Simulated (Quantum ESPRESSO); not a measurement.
## Collinear magnetic orders of Ba2YCu3O6 with Quantum ESPRESSO

A self-consistent run ends on one state, which hangs on the start. Several orders of Ba2YCu3O6 are started in Quantum ESPRESSO and their energies compared.

Program: Quantum ESPRESSO 7.5. Level of theory: LDA; plane waves with GBRV 1.5 LDA potentials, no spin-orbit coupling. Results are calculated unless marked as measured.

## Step 1: Starting point

Symmetry: P4/mmm, No. 123, tetragonal system. Conventional cell: a = 3.865 Å, b = 3.865 Å, c = 11.852 Å, α = 90.00°, β = 90.00°, γ = 90.00°. Ba has 8 O at 2.78 to 2.92 Å nearest. Y has 8 O at 2.40 Å nearest. Nearest to Cu lie 2 O at 1.80 Å. Cu has 4 O at 1.94 Å nearest. Nearest to O lie 2 Cu at 1.94 Å and 2 Y at 2.40 Å and 2 Ba at 2.92 Å. O has 2 Cu at 1.80 to 2.47 Å and 4 Ba at 2.78 Å nearest. Farther neighbours and most contacts between anions are not listed.

The cell comes from the Crystallography Open Database.

## Step 2: Run 1 (ferro +++)

The signs are those of the starting moments on the seeded atoms, the atoms that are given a moment.

pw.in reads:

```
&CONTROL
  calculation = 'scf'
  prefix = 'pwscf'
  outdir = './tmp'
  pseudo_dir = './pseudo'
  disk_io = 'nowf'
/
&SYSTEM
  ibrav = 0
  nat = 12
  ntyp = 4
  ecutwfc = 40
  ecutrho = 280
  nbnd = 80
  occupations = 'smearing'
  smearing = 'fd'
  degauss = 0.00367493
  nspin = 2
  starting_magnetization(1) = 0
  starting_magnetization(2) = 0
  starting_magnetization(3) = 0.0526
  starting_magnetization(4) = 0
/
&ELECTRONS
  conv_thr = 2.4d-08
  electron_maxstep = 150
  mixing_beta = 0.3
/
ATOMIC_SPECIES
Ba    137.3270 ba_lda_v1.uspp.F.UPF
Y      88.9058 y_lda_v1.4.uspp.F.UPF
Cu     63.5460 cu_lda_v1.2.uspp.F.UPF
O      15.9990 o_lda_v1.2.uspp.F.UPF
CELL_PARAMETERS angstrom
   3.8650000000    0.0000000000    0.0000000000
   0.0000000000    3.8650000000    0.0000000000
   0.0000000000    0.0000000000   11.8520000000
ATOMIC_POSITIONS crystal
Ba      0.5000000000    0.5000000000    0.1951000000
Ba      0.5000000000    0.5000000000    0.8049000000
Y       0.5000000000    0.5000000000    0.5000000000
Cu      0.0000000000    0.0000000000    0.0000000000
Cu      0.0000000000    0.0000000000    0.3609000000
Cu      0.0000000000    0.0000000000    0.6391000000
O       0.5000000000    0.0000000000    0.3793000000
O       0.0000000000    0.5000000000    0.3793000000
O       0.5000000000    0.0000000000    0.6207000000
O       0.0000000000    0.5000000000    0.6207000000
O       0.0000000000    0.0000000000    0.1521000000
O       0.0000000000    0.0000000000    0.8479000000
K_POINTS automatic
6 6 2 0 0 0
```

Run with:

```console
$ OMP_NUM_THREADS=1 mpirun -n 4 pw.x -nk 4 -in pw.in > pw.out
```

The log of the run:

```text
Program PWSCF v.7.5 starts

     Message from routine setup:
     using ibrav=0 with symmetry is DISCOURAGED, use correct ibrav instead

     K-points division:     npool     =       4
     Subspace diagonalization in iterative solution of the eigenvalue problem:

     G-vector sticks info
     --------------------
     sticks:   dense  smooth     PW     G-vecs:    dense   smooth      PW
     Sum        1201     673    213                94607    40883    6757

     Using Slab Decomposition

     bravais-lattice index     =            0
     lattice parameter (alat)  =       7.3038  a.u.
     unit-cell volume          =    1194.7781 (a.u.)^3
     number of atoms/cell      =           12
     number of atomic types    =            4
     number of electrons       =       124.00
     number of Kohn-Sham states=           80
     kinetic-energy cutoff     =      40.0000  Ry
     charge density cutoff     =     280.0000  Ry
     scf convergence threshold =      2.4E-08
     mixing beta               =       0.3000
     number of iterations used =            8  plain     mixing
     Exchange-correlation= SLA  PZ   NOGX NOGC
                           (   1   1   0   0   0   0   0)

     celldm(1)=   7.303791  celldm(2)=   0.000000  celldm(3)=   0.000000
     celldm(4)=   0.000000  celldm(5)=   0.000000  celldm(6)=   0.000000

     crystal axes: (cart. coord. in units of alat)
               a(1) = (   1.000000   0.000000   0.000000 )
               a(2) = (   0.000000   1.000000   0.000000 )
               a(3) = (   0.000000   0.000000   3.066494 )

     reciprocal axes: (cart. coord. in units 2 pi/alat)
               b(1) = (  1.000000  0.000000  0.000000 )
               b(2) = (  0.000000  1.000000  0.000000 )
               b(3) = (  0.000000  0.000000  0.326105 )

     PseudoPot. # 1 for Ba read from file:
     ba_lda_v1.uspp.F.UPF
     Pseudo is Ultrasoft + core correction, Zval = 10.0
     Generated by new atomic code, or converted to UPF format
     Using radial grid of  907 points,  7 beta functions with:
                l(1) =   0
                l(2) =   0
                l(3) =   1
                l(4) =   1
                l(5) =   2
                l(6) =   2
                l(7) =   3
     Q(r) pseudized with  6 coefficients,  rinner =    1.700   1.700   1.700
                                                       1.700   1.700   1.700
                                                       1.700

     PseudoPot. # 2 for Y  read from file:
     y_lda_v1.4.uspp.F.UPF
     Pseudo is Ultrasoft + core correction, Zval = 11.0
     Generated by new atomic code, or converted to UPF format
     Using radial grid of  885 points,  6 beta functions with:
                l(1) =   0
                l(2) =   0
                l(3) =   1
                l(4) =   1
                l(5) =   2
                l(6) =   2
     Q(r) pseudized with  8 coefficients,  rinner =    1.200   1.200   1.200
                                                       1.200   1.200

     PseudoPot. # 3 for Cu read from file:
     cu_lda_v1.2.uspp.F.UPF
     Pseudo is Ultrasoft + core correction, Zval = 19.0
     Generated by new atomic code, or converted to UPF format
     Using radial grid of  867 points,  6 beta functions with:
                l(1) =   0
                l(2) =   0
                l(3) =   1
                l(4) =   1
                l(5) =   2
                l(6) =   2
     Q(r) pseudized with  8 coefficients,  rinner =    1.150   1.150   1.150
                                                       1.150   1.150

     PseudoPot. # 4 for O  read from file:
     o_lda_v1.2.uspp.F.UPF
     Pseudo is Ultrasoft + core correction, Zval =  6.0
     Generated by new atomic code, or converted to UPF format
     Using radial grid of  737 points,  5 beta functions with:
                l(1) =   0
                l(2) =   0
                l(3) =   1
                l(4) =   1
                l(5) =   2
     Q(r) pseudized with  8 coefficients,  rinner =    0.900   0.900   0.900
                                                       0.900   0.900

     atomic species   valence    mass     pseudopotential
     Ba               10.00   137.32700     Ba( 1.00)
     Y                11.00    88.90580     Y ( 1.00)
     Cu               19.00    63.54600     Cu( 1.00)
     O                 6.00    15.99900     O ( 1.00)

     Starting magnetic structure
     atomic species   magnetization
     Ba              0.000
     Y               0.000
     Cu              0.053
     O               0.000

     16 Sym. Ops., with inversion, found

   Cartesian axes

     site n.     atom                  positions (alat units)
         1        Ba     tau(   1) = (   0.5000000   0.5000000   0.5982730  )
         2        Ba     tau(   2) = (   0.5000000   0.5000000   2.4682212  )
         3        Y      tau(   3) = (   0.5000000   0.5000000   1.5332471  )
         4        Cu     tau(   4) = (   0.0000000   0.0000000   0.0000000  )
         5        Cu     tau(   5) = (   0.0000000   0.0000000   1.1066977  )
         6        Cu     tau(   6) = (   0.0000000   0.0000000   1.9597964  )
         7        O      tau(   7) = (   0.5000000   0.0000000   1.1631212  )
         8        O      tau(   8) = (   0.0000000   0.5000000   1.1631212  )
         9        O      tau(   9) = (   0.5000000   0.0000000   1.9033729  )
        10        O      tau(  10) = (   0.0000000   0.5000000   1.9033729  )
        11        O      tau(  11) = (   0.0000000   0.0000000   0.4664138  )
        12        O      tau(  12) = (   0.0000000   0.0000000   2.6000804  )

     number of k points=    20  Fermi-Dirac smearing, width (Ry)=  0.0037
                       cart. coord. in units 2pi/alat
        k(    1) = (   0.0000000   0.0000000   0.0000000), wk =   0.0138889
        k(    2) = (   0.0000000   0.0000000  -0.1630526), wk =   0.0138889
        k(    3) = (   0.0000000   0.1666667   0.0000000), wk =   0.0555556
        k(    4) = (   0.0000000   0.1666667  -0.1630526), wk =   0.0555556
        k(    5) = (   0.0000000   0.3333333   0.0000000), wk =   0.0555556
        [... 15 further k-points ...]

     Dense  grid:    94607 G-vectors     FFT dimensions: (  40,  40, 120)

     Smooth grid:    40883 G-vectors     FFT dimensions: (  30,  30,  96)

     Check: negative core charge=   -0.000002
     Generating pointlists ...
     new r_m :   0.2967 (alat units)  2.1671 (a.u.) for type    1
     new r_m :   0.2566 (alat units)  1.8742 (a.u.) for type    2
     new r_m :   0.1924 (alat units)  1.4052 (a.u.) for type    3
     new r_m :   0.1924 (alat units)  1.4052 (a.u.) for type    4

     Initial potential from superposition of free atoms

     starting charge     120.9708, renormalised to     124.0000

     negative rho (up, down):  1.004E-01 1.004E-01
     Starting wfcs are  102 randomized atomic wfcs

     Self-consistent Calculation

     iteration #  1     ecut=    40.00 Ry     beta= 0.30
     Davidson diagonalization with overlap
     ethr =  1.00E-02,  avg # of iterations =  2.5

     negative rho (up, down):  9.685E-02 9.684E-02

     total energy              =   -1638.40873444 Ry
     estimated scf accuracy    <       1.84594589 Ry

     total magnetization       =     0.93 Bohr mag/cell
     absolute magnetization    =     1.25 Bohr mag/cell

     iteration #  2     ecut=    40.00 Ry     beta= 0.30
     Davidson diagonalization with overlap
     ethr =  1.49E-03,  avg # of iterations =  2.8

     negative rho (up, down):  9.571E-02 9.570E-02

     total energy              =   -1638.34506018 Ry
     estimated scf accuracy    <       2.27997123 Ry

     total magnetization       =     1.41 Bohr mag/cell
     absolute magnetization    =     1.62 Bohr mag/cell

     iteration #  3     ecut=    40.00 Ry     beta= 0.30
     Davidson diagonalization with overlap
     ethr =  1.49E-03,  avg # of iterations =  2.0

     negative rho (up, down):  9.407E-02 9.406E-02

     total energy              =   -1638.68108804 Ry
     estimated scf accuracy    <       1.25991734 Ry

     total magnetization       =     0.53 Bohr mag/cell
     absolute magnetization    =     0.70 Bohr mag/cell

     [... further iterations left out ...]

     iteration # 16     ecut=    40.00 Ry     beta= 0.30
     Davidson diagonalization with overlap
     ethr =  2.09E-09,  avg # of iterations =  2.4

     negative rho (up, down):  8.979E-02 8.980E-02

     total energy              =   -1638.74310733 Ry
     estimated scf accuracy    <       0.00000283 Ry

     total magnetization       =     0.00 Bohr mag/cell
     absolute magnetization    =     0.01 Bohr mag/cell

     iteration # 17     ecut=    40.00 Ry     beta= 0.30
     Davidson diagonalization with overlap
     ethr =  2.09E-09,  avg # of iterations =  1.6

     negative rho (up, down):  8.979E-02 8.979E-02

     total energy              =   -1638.74310767 Ry
     estimated scf accuracy    <       0.00000035 Ry

     total magnetization       =     0.00 Bohr mag/cell
     absolute magnetization    =     0.00 Bohr mag/cell

     iteration # 18     ecut=    40.00 Ry     beta= 0.30
     Davidson diagonalization with overlap
     ethr =  2.84E-10,  avg # of iterations =  2.3

     negative rho (up, down):  8.978E-02 8.978E-02

     total energy              =   -1638.74310780 Ry
     estimated scf accuracy    <       0.00000005 Ry

     total magnetization       =    -0.00 Bohr mag/cell
     absolute magnetization    =     0.00 Bohr mag/cell

     iteration # 19     ecut=    40.00 Ry     beta= 0.30
     Davidson diagonalization with overlap
     ethr =  3.89E-11,  avg # of iterations =  2.6

     negative rho (up, down):  8.978E-02 8.978E-02

     Magnetic moment per site  (integrated on atomic sphere of radius R)
     atom   1 (R=0.297)  charge=  6.6992  magn=  0.0000
     atom   2 (R=0.297)  charge=  6.6992  magn=  0.0000
     atom   3 (R=0.257)  charge=  7.5942  magn=  0.0000
     atom   4 (R=0.192)  charge= 16.0546  magn= -0.0002
     atom   5 (R=0.192)  charge= 16.0202  magn= -0.0002
     atom   6 (R=0.192)  charge= 16.0202  magn= -0.0002
     atom   7 (R=0.192)  charge=  4.9408  magn= -0.0001
     atom   8 (R=0.192)  charge=  4.9408  magn= -0.0001
     atom   9 (R=0.192)  charge=  4.9408  magn= -0.0001
     atom  10 (R=0.192)  charge=  4.9408  magn= -0.0001
     atom  11 (R=0.192)  charge=  4.9027  magn= -0.0002
     atom  12 (R=0.192)  charge=  4.9027  magn= -0.0002

     End of self-consistent calculation

     [... lines left out ...]
     the Fermi energy is    10.0303 ev

!    total energy              =   -1638.74310782 Ry
     estimated scf accuracy    <       0.00000002 Ry
     smearing contrib. (-TS)   =      -0.00236908 Ry
     internal energy E=F+TS    =   -1638.74073874 Ry

     The total energy is F=E-TS. E is the sum of the following terms:
     one-electron contribution =   -1401.95493262 Ry
     hartree contribution      =     765.95873514 Ry
     xc contribution           =    -240.81879047 Ry
     ewald contribution        =    -761.92575079 Ry

     total magnetization       =    -0.00 Bohr mag/cell
     absolute magnetization    =     0.00 Bohr mag/cell

     convergence has been achieved in  19 iterations

=------------------------------------------------------------------------------=
   JOB DONE.
=------------------------------------------------------------------------------=
```

Elapsed: 3.2 min, on 4 MPI ranks of Arm Neoverse V1, shared host; peak memory 1.3 GiB; 13 min of CPU time.

Spin moment in the atom's sphere by atom:

```tsv
atom	spin moment in the atom's sphere (μB)
Ba1	0.0000
Ba2	0.0000
Y3	0.0000
Cu4	-0.0002
Cu5	-0.0002
Cu6	-0.0002
O7	-0.0001
O8	-0.0001
O9	-0.0001
O10	-0.0001
O11	-0.0002
O12	-0.0002
```

This step gave:

```yaml
smearing_term_ts: 0.03223 eV
magnetization: 0 μB
absolute_magnetization: 0 μB
final_state: non-magnetic
```

[end of part 1 of 2]

[Logs and program files are shortened in this print: banners, set-up blocks, solver, clock and traceback lines can be left out without a mark of their own.]

[Logs are printed without paths, hosts, clocks, repeated set-up lines and the standing remarks that a program may print on its own settings, such as how far it seeks lower states.]

[Hosts, paths, dates, database ids (printed as entryN), source tags and the programs' standing remarks are cut or masked in the printed files.]

[Where a cell is said to come from a database of computed structures, the database is the Materials Project.]
